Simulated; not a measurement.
# Phonon-limited resistivity of Ba (Im-3m), part 2 of 3

How good a conductor is Ba (Im-3m) when only phonons scatter, and how much computing does the answer need?

DFT PBE, scalar-relativistic, plane waves, PAW.

So far. Step 2 (Relaxing cell and atoms): The largest force is now zero by symmetry and the largest stress component 0.014 GPa, small enough for phonons. The relaxed cell has a = 5.013 Å (conventional setting).

### 3. Electron–phonon run: q 4×4×4, k 12×12×12, scattering 16×16×16

Phonons, couplings and the Boltzmann equation in one run.

Input file input.yaml:

```yaml
crystal:
  lattice:
    - [-2.5065, 2.5065, 2.5065]
    - [2.5065, -2.5065, 2.5065]
    - [2.5065, 2.5065, -2.5065]
  atoms:
    - { symbol: Ba, position: [0.0, 0.0, 0.0] }
kpoints:
  mp_grid: { grid: [12, 12, 12] }
hamiltonian:
  xc: pbe
scf:
  occupations: { method: methfessel_paxton, width: 0.2 }
output:
  eigenvalues: true
phonons:
  method: dfpt
  qmesh: [4, 4, 4]
  temperatures: { t_max: 1000, t_step: 50 }
  qpath:
    path:
      - [[0.0, 0.0, 0.0], [0.5, -0.5, 0.5], [0.0, 0.0, 0.5], [0.0, 0.0, 0.0], [0.25, 0.25, 0.25], [0.5, -0.5, 0.5]]
      - [[0.25, 0.25, 0.25], [0.0, 0.0, 0.5]]
    npoints: 10
  electrical_resistivity:
    mesh: [16, 16, 16]
    temperatures: [20.0, 50.0, 80.0, 100.0, 150.0, 200.0, 273.0, 300.0, 400.0, 500.0, 600.0, 800.0]
  superconductivity: { mesh: [16, 16, 16] }
```

Launch:

```
dft run input.yaml --threads 4 --pin off --max-ram 12288MiB --backend cpu --events-out ev --progress --plain --runs-dir out
```

Numbers of over 12 decimals in the logs are rounded to 6 here.

Log:

```text
[...]
Crystal: 1 atoms, lattice volume = 62.989 Å³
Basis set: ecut = 420 eV, 1253 PW (Γ), exchange–correlation on 60×60×60 points (8 copies of the dense FFT grid, shifted against one another)
Bands: 9, of which v1, the nominal top of the filled ones, is band 5 counted from 1 (4 counted from 0)
Symmetry: 48 space group operations
k-points: 72 of 1728
[...]
SCF iter   1: F=—  HF=-5949.539631 eV  |F-HF|=—  |Δ(HF+E_count)|=         —  Δρ=9.99e-4  dr2=9.52e-4  ethr=1.77e-3  ⟨swp⟩=7.2  Hψ=6064  notcnv=0
[...]
SCF iter   8: F=-5949.539649 eV  HF=-5949.539649 eV  |F-HF|=2.73e-12  |Δ(HF+E_count)|=  1.70e-10  S|Δr|=    0.00e0  Δρ=1.08e-7  dr2=5.31e-12  ethr=1.00e-12  ⟨swp⟩=6.0  Hψ=2821  notcnv=0
SCF 1 converged in 8 iterations: F = -5949.539649 eV  dr2 = 5.31e-12
[...]
NSCF: frozen V_eff on 72 k-points
[...]
DFPT response loops at q = (0, 0, 0) (fractional): preconditioner auto → Kerker (q_TF=auto, 2.008 Å⁻¹) (partly filled bands, converged f_vac=0.000); β = 1.00, the filter's whole step (`scf.mixing.beta` (0.50) is not read by the response loops under this deck's `scf.mixing.preconditioner`; to damp them name `kerker` or `kerker_dos`, under which they read `scf.mixing.beta`, and type it under 1.00, their step now; both keys bind the ground state too); Broyden in place of MSR1
[...]
SCF iter   1: F=—  HF=-5949.539631 eV  |F-HF|=—  |Δ(HF+E_count)|=         —  Δρ=9.99e-4  dr2=9.52e-4  ethr=1.77e-3  ⟨swp⟩=7.2  Hψ=6064  notcnv=0
[...]
SCF iter   8: F=-5949.539649 eV  HF=-5949.539649 eV  |F-HF|=9.09e-13  |Δ(HF+E_count)|=  1.70e-10  S|Δr|=    0.00e0  Δρ=1.08e-7  dr2=5.33e-12  ethr=1.00e-12  ⟨swp⟩=2.9  Hψ=1527  notcnv=0
SCF 2 converged in 8 iterations: F = -5949.539649 eV  dr2 = 5.33e-12
[...]
SCF converged after 8 iterations
Stability not checked: this state was not tested for a lower state beside it, because cold or Methfessel-Paxton smearing, or corrected tetrahedra, fill the levels in a way that the test cannot read (fill_not_monotonic; see scf.lower_state_search)
Free energy (F): -5949.539649 eV
[...]
Internal energy: -5949.540851 eV  (E = F + TS)
E sigma→0 (E₀):  -5949.539949 eV
Entropy (-TS):   0.001202 eV (1.202 meV/atom)
Fermi energy:    5.823469 eV
[...]
--- Band table (eV; the first three rows and the last of 72) ---
[...]
--- Phonons (Γ-DFPT): 1 representative perturbation + reference (Σ response iterations 4) ---
  ASR residual: 5.157e-5 → 0.000e0 eV/Å²; symmetrization residual: 3.790e-14 eV/Å²
  ASR residual per site (eV/Å²): 5.16e-5
  Γ frequencies (cm⁻¹): 0.00 0.00 0.00
--- Phonons (arbitrary-q DFPT): 8 irreducible q on the 4×4×4 mesh ---
  q = [0.0000, 0.0000, 0.0000] (star 1, of the zone-centre solve; hermiticity 8.05e-11, symmetrization 7.35e-10): 0.00 0.00 0.00
  q = [0.0000, 0.0000, 0.2500] (star 12, 2 solved perturbations in 1446 linear systems a pass and spin channel, the states on 936 of 1728 k-point pairs; hermiticity 3.19e-13, symmetrization 2.65e-13): 18.14 36.38 51.51
[...]
q = [0.2500, 0.2500, 0.2500] (star 2, 1 solved perturbation on 262 of 1728 k-point pairs; hermiticity 6.09e-14, symmetrization 3.06e-13): 56.09 56.09 56.09
[...]
sum rule: each row above includes the acoustic sum rule's correction from the zone centre's row sums; it moved no ω² by more than (0.32 cm⁻¹)²
  mesh force constants: q→R imaginary residual 0.00e0; ASR residual 5.157e-5 → 0.000e0 eV/Å²; symmetrization residual 6.661e-16 eV/Å²
  interpolated dispersion: 62 rows × 3 modes
  density of states and harmonic sums: on the 20×20×20 q-mesh, interpolated from the force constants of a 4×4×4 supercell (no non-analytic term)
  largest difference from the sums on the solved wave vectors: F 1.51e-2 eV, S 1.91e-5 and C_V 4.01e-6 eV/K
  zero-point energy: 0.009402 eV/cell   skipped modes (ω ≤ 0): 3   left out of the sums: 1.25e-4 of the cell's modes: C_V's classical limit lies that fraction below 3 k_B per atom; for a crystal, a wire or a layer, F and S can be off by more, and a phonons.interpolated_qmesh denser along its periods is the remedy for the sampling
--- Electrical resistivity: potentials and phonons of a 4×4×4 supercell ---
  scattering by harmonic phonons alone, with no dipole-dipole term; scattering by other electrons, impurities, surfaces and spin disorder is left out, and so is spin–orbit coupling
  the resistivity is that of a variational response, whose dependence on the energy is improved iteratively
  at the Fermi level of each mesh (of a tensor a third of its trace):
           mesh   spin    states/(eV spin)  plasma energy (eV)         λ      λ_tr    ħω_log (meV)
       16×16×16                     0.6014              2.8009    0.2379    0.2188           4.876
          8×8×8                     0.5842              2.5855    0.2245    0.2212           4.592
          4×4×4                     0.4000              2.6825    0.1285    0.1678           4.488
  resistivity on the deck's mesh, µΩ·cm:
     T (K)       trace/3  mesh converged            xx            yy            zz    lowest order   relaxation time
     20.00     7.4861e-1              no     7.4861e-1     7.4861e-1     7.4861e-1        1.0560e0         7.9454e-1
     50.00      4.1275e0              no      4.1275e0      4.1275e0      4.1275e0        4.8152e0          4.1780e0
     80.00      7.3323e0              no      7.3323e0      7.3323e0      7.3323e0        8.4102e0          7.3851e0
    100.00      9.3868e0              no      9.3868e0      9.3868e0      9.3868e0        1.0738e1          9.4434e0
    150.00      1.4426e1              no      1.4426e1      1.4426e1      1.4426e1        1.6471e1          1.4491e1
    200.00      1.9429e1              no      1.9429e1      1.9429e1      1.9429e1        2.2173e1          1.9495e1
    273.00      2.6766e1              no      2.6766e1      2.6766e1      2.6766e1        3.0558e1          2.6818e1
    300.00      2.9504e1              no      2.9504e1      2.9504e1      2.9504e1        3.3700e1          2.9545e1
    400.00      3.9804e1              no      3.9804e1      3.9804e1      3.9804e1        4.5605e1          3.9777e1
    500.00      5.0396e1              no      5.0396e1      5.0396e1      5.0396e1        5.8010e1          5.0241e1
    600.00      6.1277e1              no      6.1277e1      6.1277e1      6.1277e1        7.0904e1          6.0931e1
    800.00      8.3703e1              no      8.3703e1      8.3703e1      8.3703e1        9.8298e1          8.2767e1
  mean free path at 20 K (of a tensor a third of its trace): 535 nm by what each carries, 338 by the Fermi surface alone
  Hall coefficient in a weak field at 20 K (a third of the trace): 1.706e-9 m³/C (as a tensor it moves by 11.9 % between the two finest meshes); by each state's relaxation time: 1.864e-9 m³/C; by a constant relaxation time: 8.884e-10 m³/C
[...]
the resistivity times a path that all electrons share, by the Fermi surface of the deck's mesh alone (a third of the trace): 2.532e-15 Ω·m²
  not converged in the mesh (λ; λ_tr; the resistivity at 20 K by 21.93 %; the resistivity at 50 K by 19.63 %; the resistivity at 80 K by 19.01 %; the resistivity at 100 K by 18.74 %; the resistivity at 150 K by 18.06 %; the resistivity at 200 K by 17.31 %; the resistivity at 273 K by 16.16 %; the resistivity at 300 K by 15.72 %; the resistivity at 400 K by 14.16 %; the resistivity at 500 K by 12.71 %; the resistivity [...]
  vibrations of 64 cells: unjudged by the run; compare a larger repeat
  the changes of the potential over all sites missed a rigid shift's by 0.00 % (the site terms' by 0.01 %)
  at the force constants' own smearing the fine mesh and the k-points of their solves give squared frequencies that differ by 2.6 % of the larger at the most, at (0, 0, -0.5)
--- Superconductivity: potentials and phonons of a 4×4×4 supercell ---
           mesh         λ    ħω_log (meV)  μ* declared at (meV)
       16×16×16    0.2379           4.876                5.613
          8×8×8    0.2245           4.592                5.367
          4×4×4    0.1285           4.488                5.257
  λ by the species' shares of the modes' patterns: Ba 0.2379
  with the Fermi level up to 9.3 meV (the hardest mode) off, states and modes as they are: density of states 0.5913 to 0.6083 /eV of one spin and cell, λ 0.2318 to 0.2393
  transition temperature on the deck's mesh (K), isotropic and anisotropic, restricted to the Fermi surface (FSR) and over the full bandwidth (FBW), and the last with the density of states resolved in a narrower window:
        μ*   McMillan   Allen–Dynes      iso. FSR      iso. FBW    aniso. FSR    aniso. FBW  narrow window
      0.08      0.007         0.007    none_found    none_found    none_found    none_found     none_found
      0.10      0.001         0.001    none_found    none_found    none_found    none_found     none_found
      0.12      0.000         0.000    none_found    none_found    none_found    none_found     none_found
      0.13      0.000         0.000    none_found    none_found    none_found    none_found     none_found
      0.14      0.000         0.000    none_found    none_found    none_found    none_found     none_found
      0.16      0.000         0.000    none_found    none_found    none_found    none_found     none_found
      0.20      0.000         0.000    none_found    none_found    none_found    none_found     none_found
  none_found: no transition down to 0.1 K
  isotope coefficients −∂ln Tc/∂ln M under μ* = 0.13, the force constants as they are, of the isotropic transitions restricted to the Fermi surface and over the full bandwidth: Ba - and -
  not converged in the mesh (λ): between neighbouring meshes, the two finest first, λ moves by 5.63 % and 42.79 % and the anisotropic transition temperature over the full bandwidth at μ* = 0.13 by nothing (neither mesh has one) and nothing (neither mesh has one); converged means that the two finest part by at most 2.00 % and 5.00 %
  vibrations of 64 cells: unjudged by the run; compare a larger repeat
[...]
```

The job ended after 6.8 min (4 threads of Arm Neoverse V1, shared host; peak memory 8.9 GiB; 26 min of CPU time).

Numbers from this step:

```yaml
zero_point_energy: 0.009402 eV/cell
share_of_imaginary_modes_in_the_plain_interpolation_between_solved_wavevectors: 0
highest_frequency_solved_or_plainly_interpolated: 75.2 cm⁻¹
debye_temperature_second_moment: 99 K
resistivity_at_300_k: 29.5 μΩ cm
coupling_constant_lambda: 0.2379
density_of_states_at_the_fermi_level: 0.6014 states/eV a spin and cell
log_mean_phonon_energy_omega_log: 4.876 meV
transport_coupling_constant_lambda_tr: 0.2188, 0.2188, 0.2188 (xx, yy, zz)
drude_plasma_energy: 2.801, 2.801, 2.801 eV (xx, yy, zz)
resistivity_times_mean_free_path: 25.32, 25.32, 25.32 × 10⁻¹⁶ Ω m² (xx, yy, zz)
second_moment_phonon_energy_omega: 5.613 meV
coupling_lambda_by_branch: 0.141, 0.0543, 0.0426 (branches by rank of frequency)
```

The Eliashberg function α²F has structure finer than the step of the table below, so its rows give means over 0.25 meV, whole bins alone (the curve runs from 0.036 to 9.3 meV). Peaks (meV: height): α²F 4.996: 0.117, 6.893: 0.187, 8.570: 0.185; α²F tr 4.486: 0.112, 6.893: 0.195, 8.570: 0.214.

The Eliashberg function α²F by phonon energy; means over each step:

| phonon energy (meV) | α²F | α²F tr |
| --- | --- | --- |
| 0.25 | 9.4e-6 | 0 |
| 0.50 | 2.2e-4 | 4.6e-5 |
| 0.75 | 5.2e-4 | 1.7e-4 |
| 1.00 | 0.00114 | 4.2e-4 |
| 1.25 | 0.00206 | 8.8e-4 |
| 1.50 | 0.00363 | 0.00173 |
| 1.75 | 0.00575 | 0.00286 |
| 2.00 | 0.00788 | 0.00432 |
| 2.25 | 0.0102 | 0.00580 |
| 2.50 | 0.0141 | 0.00854 |
| 2.75 | 0.0209 | 0.0137 |
| 3.00 | 0.0546 | 0.0339 |
| 3.25 | 0.0945 | 0.0610 |
| 3.50 | 0.0989 | 0.0753 |
| 3.75 | 0.102 | 0.0876 |
| 4.00 | 0.105 | 0.0967 |
| 4.25 | 0.111 | 0.107 |
| 4.50 | 0.114 | 0.111 |
| 4.75 | 0.116 | 0.110 |
| 5.00 | 0.109 | 0.100 |
| 5.25 | 0.0797 | 0.0803 |
| 5.50 | 0.0691 | 0.0725 |
| 5.75 | 0.0659 | 0.0710 |
| 6.00 | 0.0673 | 0.0739 |
| 6.25 | 0.0752 | 0.0838 |
| 6.50 | 0.117 | 0.125 |
| 6.75 | 0.148 | 0.165 |
| 7.00 | 0.136 | 0.140 |
| 7.25 | 0.0986 | 0.0923 |
| 7.50 | 0.0820 | 0.0692 |
| 7.75 | 0.0822 | 0.0693 |
| 8.00 | 0.0818 | 0.0795 |
| 8.25 | 0.0973 | 0.107 |
| 8.50 | 0.149 | 0.170 |
| 8.75 | 0.109 | 0.123 |
| 9.00 | 0.0636 | 0.0713 |

By its own test the run is not converged in the mesh. λ = 0.238 and 29.5 μΩ cm at 300 K. The run's own test puts 16 % between its two finest meshes on the component of the resistivity at 300 K that moves most, so it is not converged.

### 4. Coupling and resistivity: q 4×4×4, k 16×16×16, scattering 20×20×20

The next rung changes the k mesh of the density and its response; the scattering mesh, which samples the Fermi surface.

Changes to input.yaml since step 3:

```diff
@@ -8,3 +8,3 @@
 kpoints:
-  mp_grid: { grid: [12, 12, 12] }
+  mp_grid: { grid: [16, 16, 16] }
 hamiltonian:
@@ -25,4 +25,4 @@
   electrical_resistivity:
-    mesh: [16, 16, 16]
+    mesh: [20, 20, 20]
     temperatures: [20.0, 50.0, 80.0, 100.0, 150.0, 200.0, 273.0, 300.0, 400.0, 500.0, 600.0, 800.0]
-  superconductivity: { mesh: [16, 16, 16] }
+  superconductivity: { mesh: [20, 20, 20] }
```

Log:

```text
[...]
Crystal: 1 atoms, lattice volume = 62.989 Å³
Basis set: ecut = 420 eV, 1253 PW (Γ), exchange–correlation on 60×60×60 points (8 copies of the dense FFT grid, shifted against one another)
Bands: 9, of which v1, the nominal top of the filled ones, is band 5 counted from 1 (4 counted from 0)
Symmetry: 48 space group operations
k-points: 145 of 4096
[...]
0.14      0.000         0.000    none_found    none_found    none_found    none_found     none_found
      0.16      0.000         0.000    none_found    none_found    none_found    none_found     none_found
      0.20      0.000         0.000    none_found    none_found    none_found    none_found     none_found
  none_found: no transition down to 0.1 K
[...]
vibrations of 64 cells: unjudged by the run; compare a larger repeat
[...]
[key lines of the parts left out:]
SCF converged after 8 iterations
Free energy (F): -5949.539676 eV
Fermi energy:    5.819952 eV
```

Wall time 9.8 min (4 threads); peak memory 9 GiB.

Numbers from this step:

- highest frequency, solved or plainly interpolated: 75.31 cm⁻¹
- resistivity at 300 K: 29.45 μΩ cm
- coupling constant λ: 0.2286
- density of states at the Fermi level: 0.5894 states/eV a spin and cell
- log mean phonon energy ħω_log: 4.872 meV
- transport coupling constant λ_tr: 0.2105, 0.2105, 0.2105 (xx, yy, zz)
- Drude plasma energy: 2.789, 2.789, 2.789 eV (xx, yy, zz)
- resistivity times mean free path: 25.6, 25.6, 25.6 × 10⁻¹⁶ Ω m² (xx, yy, zz)
- second-moment phonon energy ħω₂: 5.61 meV
- coupling λ by branch: 0.136, 0.0525, 0.0404 (branches by rank of frequency)

Eliashberg function α²F against phonon energy; read off at these points:

| phonon energy (meV) | α²F | α²F tr |
| --- | --- | --- |
| 0.250 | 0 | 0 |
| 0.500 | 2.4e-4 | 1.0e-4 |
| 0.750 | 5.8e-4 | 1.8e-4 |
| 1.000 | 0.00116 | 4.2e-4 |
| 1.250 | 0.00229 | 9.3e-4 |
| 1.500 | 0.00383 | 0.00163 |
| 1.750 | 0.00525 | 0.00250 |
| 2.000 | 0.00716 | 0.00367 |
| 2.250 | 0.00936 | 0.00505 |
| 2.500 | 0.0131 | 0.00762 |
| 2.750 | 0.0196 | 0.0125 |
| 3.000 | 0.0554 | 0.0344 |
| 3.250 | 0.0880 | 0.0576 |
| 3.500 | 0.0935 | 0.0719 |
| 3.750 | 0.0962 | 0.0836 |
| 4.000 | 0.101 | 0.0945 |
| 4.250 | 0.106 | 0.102 |
| 4.500 | 0.110 | 0.107 |
| 4.750 | 0.109 | 0.103 |
| 5.000 | 0.111 | 0.0984 |
| 5.250 | 0.0783 | 0.0796 |
| 5.500 | 0.0659 | 0.0697 |
| 5.750 | 0.0624 | 0.0676 |
| 6.000 | 0.0647 | 0.0717 |
| 6.250 | 0.0745 | 0.0830 |
| 6.500 | 0.116 | 0.121 |
| 6.750 | 0.141 | 0.162 |
| 6.892 | 0.163 | 0.171 |
| 7.000 | 0.127 | 0.130 |
| 7.250 | 0.0943 | 0.0877 |
| 7.500 | 0.0831 | 0.0702 |
| 7.750 | 0.0767 | 0.0650 |
| 8.000 | 0.0752 | 0.0731 |
| 8.250 | 0.0909 | 0.100 |
| 8.500 | 0.137 | 0.159 |
| 8.569 | 0.181 | 0.212 |
| 8.750 | 0.103 | 0.116 |
| 9.000 | 0.0602 | 0.0676 |
| 9.250 | 0.0193 | 0.0187 |

By its own test the run is not converged in the mesh. λ = 0.229 and 29.4 μΩ cm at 300 K, against 0.238 and 29.5 in the run with q 4×4×4, k 12×12×12, scattering 16×16×16 (-3.9 % and -0.2 %).

### 5. Electron–phonon run: q 4×4×4, k 16×16×16, scattering 28×28×28

The next rung changes the scattering mesh, which samples the Fermi surface.

Changes to input.yaml since step 4:

```diff
@@ -25,4 +25,4 @@
   electrical_resistivity:
-    mesh: [20, 20, 20]
+    mesh: [28, 28, 28]
     temperatures: [20.0, 50.0, 80.0, 100.0, 150.0, 200.0, 273.0, 300.0, 400.0, 500.0, 600.0, 800.0]
-  superconductivity: { mesh: [20, 20, 20] }
+  superconductivity: { mesh: [28, 28, 28] }
```

Log:

```text
[...]
Crystal: 1 atoms, lattice volume = 62.989 Å³
Basis set: ecut = 420 eV, 1253 PW (Γ), exchange–correlation on 60×60×60 points (8 copies of the dense FFT grid, shifted against one another)
Bands: 9, of which v1, the nominal top of the filled ones, is band 5 counted from 1 (4 counted from 0)
Symmetry: 48 space group operations
k-points: 145 of 4096
[...]
none_found: no transition down to 0.1 K
[...]
converged in the mesh: between neighbouring meshes, the two finest first, λ moves by 0.40 % and 10.09 % and the anisotropic transition temperature over the full bandwidth at μ* = 0.13 by nothing (neither mesh has one) and nothing (neither mesh has one); converged means that the two finest part by at most 2.00 % and 5.00 %
  vibrations of 64 cells: unjudged by the run; compare a larger repeat
[...]
[key lines of the parts left out:]
SCF converged after 8 iterations
Free energy (F): -5949.539676 eV
Fermi energy:    5.819952 eV
```

The job ended after 12 min (4 threads; peak memory 9 GiB).

Numbers from this step:

| Property | Result |
| --- | --- |
| resistivity at 300 K | 29.36 μΩ cm |
| coupling constant λ | 0.2295 |
| density of states at the Fermi level | 0.5925 states/eV a spin and cell |
| log mean phonon energy ħω_log | 4.88 meV |
| transport coupling constant λ_tr | 0.2111, 0.2111, 0.2111 (xx, yy, zz) |
| Drude plasma energy | 2.79, 2.79, 2.79 eV (xx, yy, zz) |
| resistivity times mean free path | 25.49, 25.49, 25.49 × 10⁻¹⁶ Ω m² (xx, yy, zz) |
| second-moment phonon energy ħω₂ | 5.627 meV |
| coupling λ by branch | 0.135, 0.0529, 0.0413 (branches by rank of frequency) |

[end of part 2 of 3]

[Logs are printed without paths, hosts, clocks, repeated set-up lines and the standing remarks that a program may print on its own settings, such as how far it seeks lower states.]

[Hosts, paths, dates, database ids (printed as entryN), source tags and the programs' standing remarks are cut or masked in the printed files.]
